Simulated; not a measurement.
# MoSO (2H monolayer (Janus)): band gap by G0W0 on PBE, part 2 of 2

Aim: the quasiparticle gap of MoSO (2H monolayer (Janus)), starting from PBE.

PBE, then G0W0 on it, plane waves, PAW. Known limits of the many-body steps: not at the basis limit; coarse mesh for a sheet; no spin-orbit coupling.

So far. Step 3 (Bands along the symmetry lines): The gap is indirect, with the least direct gap 0.95 eV higher.

### 4. One-shot GW

G0W0 replaces the xc potential by the self-energy, built once from these orbitals. Only a window of levels is corrected, while the sums run over the empty bands that the input names. This step takes PAW set soft_1 files.

This step: G0W0 on PBE, plane waves, PAW; PAW set soft_1.

input.yaml

```yaml
crystal:
  lattice:
    - [3.0000149636, 0.0, 0.0]
    - [-1.5000074818, 2.5980891702, 0.0]
    - [0.0, 0.0, 28.8]
  atoms:
    - { symbol: Mo, position: [0.3333333333, 0.6666666667, 0.5083329186] }
    - { symbol: O, position: [0.6666666667, 0.3333333333, 0.5482210235] }
    - { symbol: S, position: [0.6666666667, 0.3333333333, 0.4517789765] }
  periodic: [true, true, false]
kpoints:
  mp_grid: { grid: [6, 6, 1] }
hamiltonian:
  xc: pbe
  pseudopotentials: { kind: paw, paw: { folder: soft_1 } }
scf:
  occupations: { method: fixed }
  convergence: { dr2_threshold: 1.0e-10 }
gw:
  n_empty_bands: 435
  ecut_chi: 90.0
  qp_bands: [v2, c2]
  qp_kpoints: band_edges
  screening: { model: contour_deformation }
```

The run is started by

```bash
$ dft run input.yaml --threads 4 --pin off --max-ram 17510MiB --backend cpu --events-out ev --progress --plain --runs-dir out
```

Numbers of over 12 decimals in the logs are rounded to 6 here.

The log of the run:

```text
[...]
Crystal: 3 atoms, lattice volume = 224.476 Å³
Basis set: ecut = 420 eV, 4249 PW (Γ)
Bands: 17, of which v1, the nominal top of the filled ones, is band 13 counted from 1 (12 counted from 0)
Symmetry: 6 space group operations
[...]
k-points: 7 of 36 (time reversal used)
[...]
SCF iter   1: F=—  HF=-6430.265821 eV  |F-HF|=—  |Δ(HF+E_count)|=         —  Δρ=7.08e-2  dr2=1.43e1  ethr=3.10e-3  ⟨swp⟩=7.7  Hψ=834  notcnv=0  defer=13
[...]
SCF iter  15: F=-6426.993180 eV  HF=-6426.993180 eV  |F-HF|=8.55e-11  |Δ(HF+E_count)|=  1.91e-11  Δρ=1.22e-7  dr2=4.51e-11  ethr=1.00e-12  ⟨swp⟩=11.0  Hψ=718  notcnv=0
SCF 1 converged in 15 iterations: F = -6426.993180 eV  dr2 = 4.51e-11
[...]
G₀W₀ screening: q 1/7
[... further progress lines ...]
SCF converged after 15 iterations
Free energy (F): -6426.993180 eV
[...]
Internal energy: -6426.993180 eV  (E = F + TS)
E sigma→0 (E₀):  -6426.993180 eV
Fermi energy:    -5.797122 eV
[...]
--- Band table (eV; the first three rows and the last of 7) ---
  k-point 0: bands = [... 9 lower, -9.0323, -8.0049, -8.0049, -5.7971, -3.7557, -3.7557, -3.1656, -3.1656]
  k-point 1: bands = [... 9 lower, -9.4229, -8.3356, -8.2978, -6.3447, -4.0061, -3.7560, -3.4924, -2.8113]
  k-point 2: bands = [... 9 lower, -10.5020, -8.5617, -8.1978, -7.1882, -4.0529, -3.8591, -2.8709, -2.0517]
  k-point 6: bands = [... 9 lower, -10.5548, -9.6028, -8.8157, -6.8360, -4.7091, -3.0231, -2.5168, -1.8232]
--- G₀W₀: contour deformation, 7 samples at zero and on the imaginary axis and 2 off it, 36 q-points, 435 empty bands' worth ---
  eigenvalues of the whole cell's RPA ε∞ on this k-mesh (on a slab, of 1 + 4πα/V) = 1.1440, 3.5671, 3.5671; static W/v taken at q = 0 is 0.496100
  gw.qp_kpoints: band_edges: 6 of 7 stored k-points solved, in 1 pass; an edge of the gap read off the rows below is read off those points alone
    valence top: of the k-points left out ik 5 came nearest to being solved in a further pass, in band 13 (counted from 1, as in the quasiparticle table): it holds the edge there only if its correction is more favourable than any solved in that band by at least 1.184 eV; those differ by 0.115 eV
    conduction bottom: of the k-points left out ik 5 came nearest to being solved in a further pass, in band 14 (counted from 1, as in the quasiparticle table): it holds the edge there only if its correction is more favourable than any solved in that band by at least 0.506 eV; those differ by 0.153 eV
    ik  band        ε_KS         Σx   Σc(E_QP)       V_xc       Z   E_QP_lin       E_QP  E_QP is
     0    12     -8.0049   -21.1027     1.7027   -19.2577  0.7122    -8.1484    -8.1471  root
     0    13     -5.7971   -21.3376     1.3321   -19.9978  0.7089    -5.8048    -5.8048  root
     0    14     -3.7557   -16.6887    -4.1245   -21.7103  0.7076    -2.8311    -2.8586  root
     0    15     -3.7557   -16.6887    -4.1245   -21.7103  0.7076    -2.8311    -2.8586  root
     1    12     -8.2978   -20.5684     1.7479   -18.6265  0.7105    -8.4929    -8.4919  root
     1    13     -6.3447   -21.8748     1.6460   -20.2089  0.7060    -6.3646    -6.3646  root
     1    14     -4.0061   -14.4929    -4.0279   -19.2749  0.7179    -3.2338    -3.2520  root
     1    15     -3.7560   -16.2713    -3.8988   -20.9844  0.7056    -2.9188    -2.9417  root
     2    12     -8.1978   -20.6572     2.1604   -18.2353  0.7113    -8.4611    -8.4594  root
     2    13     -7.1882   -21.2430     1.9258   -19.2244  0.7018    -7.2812    -7.2809  root
     2    14     -4.0529   -14.6967    -4.1723   -19.6280  0.7123    -3.2738    -3.2938  root
     2    15     -3.8591   -16.3332    -4.2868   -21.4500  0.7074    -3.0049    -3.0291  root
     3    12     -7.9461   -20.8863     2.4466   -18.1509  0.7137    -8.2375    -8.2348  root
     3    13     -6.9204   -21.0049     1.8951   -18.9875  0.7086    -7.0431    -7.0427  root
     3    14     -3.8529   -15.5668    -4.5894   -20.9589  0.7004    -3.0240    -3.0502  root
     3    15     -3.6758   -17.0223    -4.7095   -22.6090  0.7016    -2.7695    -2.7986  root
     4    12     -8.2424   -20.0293     2.4617   -17.2034  0.7062    -8.6105    -8.6065  root
     4    13     -6.9825   -21.8453     1.9278   -19.8565  0.7036    -7.0435    -7.0434  root
     4    14     -4.2767   -14.5537    -3.9200   -19.2182  0.7205    -3.5154    -3.5321  root
     4    15     -3.6782   -15.7400    -4.3973   -20.9298  0.7007    -2.8606    -2.8857  root
     6    12     -8.8157   -22.7555     3.6944   -18.8000  0.6743    -9.0795    -9.0768  root
     6    13     -6.8360   -20.2551     0.7549   -19.4652  0.7183    -6.8710    -6.8709  root
     6    14     -4.7091   -16.5379    -3.7950   -21.1175  0.7124    -3.9064    -3.9246  root
     6    15     -3.0231   -14.0651    -4.5584   -19.4439  0.7052    -2.1776    -2.2027  root
```

It took 2.7 min on 4 threads of Arm Neoverse V2, shared host; peak memory 3.4 GiB; 9.3 min of CPU time.

Numbers from this step:

| Quantity | Value |
| --- | --- |
| bands summed | 448 |
| plane waves in the screening matrix | 447 |
| q-points in the mesh | 36 |
| G0W0 gap on the mesh | 1.880 eV |
| k of the valence top | 0, 0, 0 |
| k of the conduction bottom | 0.3333, 0.3333, 0 |
| starting gap on the mesh | 1.088 eV |
| Z at the valence top | 0.7089 |
| Z at the conduction bottom | 0.7124 |
| least direct G0W0 gap on the computed points | 2.946 eV |

The gap on the mesh goes from 1.09 eV to 1.88 eV, a correction of +0.79 eV. Between the two edge states, bare exchange in place of the xc potential would open the gap by 5.92 eV, and correlation takes back 5.13 eV.

Limits: finite bands, cutoff and mesh; coarse mesh for a sheet; no spin-orbit coupling. v1 is the top filled band, c1 the lowest empty one. The levels before and after the correction (eV, zero at the valence-band top of each column):

```
           conduction bottom  valence top
Kohn-Sham               1.09         0.00
     G0W0               1.88         0.00
```

```
                        level  occupation  energy (eV)
Kohn-Sham                Γ v2           2       -2.208
Kohn-Sham                Γ v1           2        0.000
Kohn-Sham             Γ c1-c2           0        2.041
Kohn-Sham  (0.333 0.333 0) v2           2       -3.019
Kohn-Sham  (0.333 0.333 0) v1           2       -1.039
Kohn-Sham  (0.333 0.333 0) c1           0        1.088
Kohn-Sham  (0.333 0.333 0) c2           0        2.774
     G0W0                Γ v2           2       -2.342
     G0W0                Γ v1           2        0.000
     G0W0             Γ c1-c2           0        2.946
     G0W0  (0.333 0.333 0) v2           2       -3.272
     G0W0  (0.333 0.333 0) v1           2       -1.066
     G0W0  (0.333 0.333 0) c1           0        1.880
     G0W0  (0.333 0.333 0) c2           0        3.602
```

How the two edges are built up, in eV (the quasiparticle level is the starting level plus Σx plus Σc less Vxc):

```
 run               edge  start      Σx     Σc     Vxc     Z     QP
G0W0        valence top  -5.80  -21.34   1.33  -20.00  0.71  -5.80
G0W0  conduction bottom  -4.71  -16.54  -3.79  -21.12  0.71  -3.92
```

### 5. Spin-orbit coupling

Spin-orbit coupling can split or shift the edges; a non-collinear run measures by how much.

This step: DFT, PBE with spin-orbit coupling, plane waves, PAW; PAW set soft_1.

input.yaml

```yaml
crystal:
  lattice:
    - [3.0000149636, 0.0, 0.0]
    - [-1.5000074818, 2.5980891702, 0.0]
    - [0.0, 0.0, 28.8]
  atoms:
    - { symbol: Mo, position: [0.3333333333, 0.6666666667, 0.5083329186] }
    - { symbol: O, position: [0.6666666667, 0.3333333333, 0.5482210235] }
    - { symbol: S, position: [0.6666666667, 0.3333333333, 0.4517789765] }
  periodic: [true, true, false]
kpoints:
  mp_grid: { grid: [9, 9, 1] }
  band_path:
    path:
      - [0, 0, 0]
      - [0.5, 0, 0]
      - [0.3333333333333, 0.3333333333333, 0]
      - [0, 0, 0]
    npoints: 10
hamiltonian:
  xc: pbe
  pseudopotentials: { kind: paw_fr, paw: { folder: soft_1 } }
scf:
  occupations: { method: fermi_dirac, width: 0.02 }
  n_extra_bands: 10
magnetization:
  noncollinear: true
  spin_orbit: true
output:
  eigenvalues: true
  forces: true
  stress: true
```

The log of the run:

```text
[...]
non-collinear run that drives no moment, with spin-orbit: no starting moment large enough to seed its density (crystal.atoms[].spin), no starting occupations that ask for one, no magnetisation constraint and no magnetic field, so the semilocal B_xc is pinned to zero
Crystal: 3 atoms, lattice volume = 224.476 Å³
Basis set: ecut = 420 eV, 4249 PW (Γ), exchange–correlation on 48×48×400 points (8 copies of the dense FFT grid, shifted against one another)
Bands: 36, of which v1, the nominal top of the filled ones, is band 26 counted from 1 (25 counted from 0)
Symmetry: 6 space group operations + 6 with time reversal
[...]
k-points: 12 of 81 (time reversal used)
Projection manifold: j_resolved (fully-relativistic pseudo-atomic orbitals)
[...]
SCF iter   1: F=—  HF=-6431.447706 eV  |F-HF|=—  |Δ(HF+E_count)|=         —  Δρ=7.08e-2  dr2=1.43e1  dr2_m=0.00e0 (ungated)  ethr=3.10e-3  |M|=0.00e0 ∫|m|=0.00e0 μB  |m|>n=0.0e0 m-floor=0.0e0 τ_xc=0.0e0  β_m=0.30  ⟨swp⟩=22.1  Hψ=4607  notcnv=0
[...]
SCF iter  11: F=-6428.167008 eV  HF=-6428.167008 eV  |F-HF|=4.24e-8  |Δ(HF+E_count)|=   3.42e-7  Δρ=3.79e-6  dr2=5.30e-8  dr2_m=0.00e0 (ungated)  ethr=3.85e-10  |M|=0.00e0 ∫|m|=0.00e0 μB  |m|>n=0.0e0 m-floor=0.0e0 τ_xc=0.0e0  ⟨swp⟩=23.9  Hψ=3862  notcnv=0
SCF 1 converged in 11 iterations: F = -6428.167008 eV  dr2 = 5.30e-8
[...]
SCF converged after 11 iterations
Magnetization: |M| = 0.0000 μB,  M = (+0.0000, +0.0000, +0.0000) μB
Absolute magnetization: 0.0000 μB (∫|m|)
  site 0: m = (+0.0000, +0.0000, +0.0000) μB, |m| = 0.0000 μB  (R = 0.86 Å)
  site 1: m = (+0.0000, +0.0000, +0.0000) μB, |m| = 0.0000 μB  (R = 0.86 Å)
  site 2: m = (+0.0000, +0.0000, +0.0000) μB, |m| = 0.0000 μB  (R = 0.98 Å)
Free energy (F): -6428.167008 eV
[...]
Internal energy: -6428.167008 eV  (E = F + TS)
E sigma→0 (E₀):  -6428.167008 eV
Fermi energy:    -5.260687 eV
[...]
--- Forces (eV/Å), atoms counted from 1 ---
  atom   1  Mo     0.00000000    -0.00000000     0.00108834
  atom   2  O      0.00000000    -0.00000000     0.00046873
  atom   3  S      0.00000000    -0.00000000    -0.00155967
  max |Σ_I F_I| component: 2.60e-6 eV/Å
--- 2D stress c σ (N/m, compression-positive) ---
       -0.001401       0.000000       0.000000
        0.000000      -0.001401       0.000000
        0.000000       0.000000       0.000000
  P = ½ c Tr σ = -0.0014 N/m
--- Band table (eV; the first three rows and the last of 12) ---
  k-point 0: bands = [... 22 lower, -7.9914, -7.9914, -5.7963, -5.7963, -3.7616, -3.7616, -3.7532, -3.7532, ... 6 higher]
  k-point 1: bands = [... 22 lower, -8.1811, -8.1550, -6.0318, -6.0294, -3.8983, -3.8285, -3.7277, -3.6736, ... 6 higher]
  k-point 2: bands = [... 22 lower, -8.3543, -8.3280, -6.7303, -6.7148, -4.1641, -4.0877, -3.8386, -3.8223, ... 6 higher]
  k-point 11: bands = [... 22 lower, -8.8270, -8.8067, -6.9060, -6.7662, -4.7138, -4.7084, -3.0516, -3.0001, ... 6 higher]
```

It took 17 s on 4 threads; peak memory 1 GiB.

This step gave:

* filled bands: 26
* gap: 1.083 eV
* valence top at: Γ
* conduction bottom at: K
* least direct gap: 2.028 eV
* cell height: 28.80 Å
* thickness between outer atoms: 2.778 Å
* ionisation potential (top face): 6.678 eV
* electron affinity (top face): 5.596 eV

The gap stands −0.01 eV against PBE.

With spin-orbit coupling the PBE gap goes from 1.088 eV to 1.083 eV, a change of −0.005 eV, read at the same corners and edge points and on the mesh. Added to the G0W0 gap, 1.880 eV, it gives 1.875 eV.

### 6. Outcome

- PBE gap: 1.09 eV, indirect
- G0W0 gap on the mesh: 1.88 eV, from k = Γ to k = (0.333, 0.333, 0.000)
- with the spin-orbit change: 1.88 eV
- GW settings: 6×6×1 mesh, 435 empty bands, screening to 90 eV, PAW set soft_1 files
- known limits: not at the basis limit; coarse mesh for a sheet

In words: The correction moves the gap on the mesh from 1.09 eV to 1.88 eV (+0.79 eV): the valence edge shifts by −0.01 eV and the conduction edge by +0.78 eV on the run's own scale; in a sheet such absolute shifts are far from their band limit. Z is 0.71 and 0.71 at the edges, as usual for well-defined quasiparticles. The GW step took 2.7 min, about 40 times the 4 s of the PBE step. Bands and cutoff are finite, so the gap is not at the basis limit. The miss can reach some tenths of an eV and take either sign; the mesh is an error of its own. The mesh in the plane is coarse for a sheet; gap and any exciton binding can still move on denser ones.

[Paths, hosts, dates, memory and timing lines, banners, echoed tables and standing remarks are left out of the program output.]

[Logs are printed without paths, hosts, clocks, repeated set-up lines and the standing remarks that a program may print on its own settings, such as how far it seeks lower states.]

[Runs of the session that timed out or met a known fault of the program may be left out.]

[Cells called generated may have been cut or substituted from an entry of the Crystallography Open Database or the Materials Project.]

[Hosts, paths, dates, database ids (printed as entryN), source tags and the programs' standing remarks are cut or masked in the printed files.]
